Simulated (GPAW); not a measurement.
## Pt chain with one Sn atom in line: current against bias, fitted and tested on a withheld row

System: Pt chain with one Sn atom in line, 14 Pt and 1 Sn in the cell. Cell as run: a = 9.000, b = 9.000, c = 36.292 Å, angles 90.0, 90.0, 90.0°, 15 atoms. From the study “A Pt chain with one Sn atom in line: transmission at several levels”.

Method: GPAW LCAO, PAW setups; Landauer transmission from Green's functions with principal layers (ASE), zero bias; GPAW LCAO, PAW setups; Landauer transmission from Green's functions with principal layers (ASE), zero bias (GPAW 26.7.0). Settings shared by all rows: DZP basis, PBE, grid spacing 0.2 Å, smearing width 0.1 eV, energies (-2, 2, 0.05) eV, broadening 0.0001 eV, 1×1×2 SCF mesh, 10 k-points along the leads, period 12 Å, temperature 300 K. The geometry was built from estimated bond lengths and not relaxed, so the numbers describe this model structure. The run had no spin polarisation, so a magnetic state, which chains and small molecules with open shells often have, wasn't tested. Spin-orbit coupling is left out, which matters for the heavy atoms here. The currents use the zero-bias T(E) throughout, which holds only while the bias is small against the distance to the nearest feature.

Current through one cell, from the zero-bias transmission. not self-consistent under bias; the bias window is split evenly.

Computed values, one withheld:

| bias (V) | current (μA) |
| --- | --- |
| 0.1 | 14.4 |
| 0.2 | 28.7 |
| 0.5 | 70.5 |
| 1 | 133.1 |
| 1.5 | ? |
| 2 | 229.9 |

Q: Fit the rows given and predict the current at bias = 1.5 V.

**Law.** With a transmission fixed at zero bias and a window split evenly, the current is odd in the bias: the first term is the conductance and the next ones follow the change of the transmission across the window. In symbols, I = c1 V + c3 V³ + c5 V⁵, with current in μA.

**Fit.** Least squares on 5 rows gives c1 = 143.954, c3 = -12.057 and c5 = 1.2014.

| bias (V) | computed | fit | computed − fit |
| --- | --- | --- | --- |
| 0.1 | 14.4 | 14.38 | 0.02 |
| 0.2 | 28.7 | 28.69 | 0.01 |
| 0.5 | 70.5 | 70.51 | -0.01 |
| 1 | 133.1 | 133.10 | 0.00 |
| 2 | 229.9 | 229.90 | 0.00 |

In this fit the linear term is a conductance of 1.86 G₀ (G₀ = 77.48 μS).

**Prediction.** At bias = 1.5 V the law predicts 184.36 μA. The computed value is 184.5 μA, 0.14 above the prediction (0.1 % of it). The row lies between fitted rows, so this is an interpolation.

Run time: 2.7 min on 1 thread of Arm Neoverse V1, shared host (GPAW, transmission, PBE, LCAO, SnPt14, 15 atoms, k-mesh 1×1×2, basis dzp, transverse mesh 1×1).

[Hosts, paths, dates, database ids (printed as entryN), source tags and the programs' standing remarks are cut or masked in the printed files.]
